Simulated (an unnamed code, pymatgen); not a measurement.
**What cell gives these lines?**

A single-phase powder gives the lines below with Co Kα (mean) X-rays, λ = 1.79026 Å. Its formula is Mg2CrCu2. Its calculated density is 4.73 g/cm³.

Calculated pattern (pymatgen): kinematic powder X-ray diffraction, neutral independent atoms without anomalous dispersion, Lorentz-polarisation factor of an unpolarised beam without monochromator, isotropic B of 0.46 Å² (Cu), 0.5 Å² (Cr) and 0.87 Å² (Mg). Listed are lines of intensity 1 or more between 0° and 80°.

```csv
2θ (°),I
24.382,4.2
27.456,77.4
28.582,27.3
32.300,1.8
40.897,1.0
42.893,49.2
46.721,9.4
49.242,21.3
49.965,18.7
50.652,100.0
51.306,33.9
56.669,17.7
59.168,16.7
65.001,4.0
65.873,21.8
66.750,3.0
69.081,1.0
71.898,4.5
72.220,1.8
74.430,10.5
75.853,1.2
78.619,6.0
79.943,11.8
```

Q: What are the crystal system, the lattice parameters and the possible space groups?

A cell with orthorhombic axes accounts for every line: 1/d² = h²/a² + k²/b² + l²/c². Least squares over the listed lines gives 1/a² = 0.058477, 1/b² = 0.038082 and 1/c² = 0.017571 Å⁻².

```
2θ (°)  1/d² obs  hkl  1/d² calc
24.382   0.05565  011    0.05565
27.456   0.07029  002    0.07028
28.582   0.07605  101    0.07605
32.300   0.09656  110    0.09656
40.897   0.15233  020    0.15233
42.893   0.16685  112    0.16684
46.721   0.19622  013    0.19622
49.242   0.21662  103    0.21662
49.965   0.22262  022    0.22261
50.652   0.22837  121    0.22838
51.306   0.23391  200    0.23391
56.669   0.28114  004    0.28114
59.168   0.30420  202    0.30419
65.001   0.36031  031    0.36031
65.873   0.36894  123    0.36895
66.750   0.37769  114    0.37770
69.081   0.40121  130    0.40122
71.898   0.43013  213    0.43013
```

(The table shows the first 18 lines; the rest index alike.) Cell: a = 4.1353 Å, b = 5.1244 Å, c = 7.5440 Å; volume 159.9 Å³. The axes may be named in another order, which changes the symbols below.

All indices obey h+k+l=2n, so the lattice is body-centred (I). The space group sets no further condition on zones or rows. Absences alone leave I222, I2_12_12_1, I2mm, Im2m, Imm2 and Immm; intensities must choose among them.

Z = ρV/(1.6605 M) = 4.73 × 159.9/(1.6605 × 227.70) = 2.00, so Z = 2.

The structure behind the pattern is Mg2CrCu2 in Immm (no. 71):

| site | atom | x | y | z |
| --- | --- | --- | --- | --- |
| 4h | Cu | 1/2 | 0.2694 | 0 |
| 2a | Cr | 0 | 0 | 0 |
| 4j | Mg | 0 | 1/2 | 0.1986 |

A made-up structure: cell and coordinates come from a PBEsol relaxation of a made-up starting structure.

Wall times of the underlying runs (Mg2CrCu2), all on 4 threads of Arm Neoverse N1, shared host:

| program | run | level | atoms | k-mesh | cutoff | wall time |
| --- | --- | --- | --- | --- | --- | --- |
| pymatgen | X-ray powder pattern | – | – | – | – | 2.5 s |
| unnamed code | cell relaxation | PBEsol, spin-polarised | 5 | 9×9×9 | 420 eV | 4.7 min |

[Logs are printed without paths, hosts, clocks, repeated set-up lines and the standing remarks that a program may print on its own settings, such as how far it seeks lower states.]

[A formula made up here can match a known compound.]
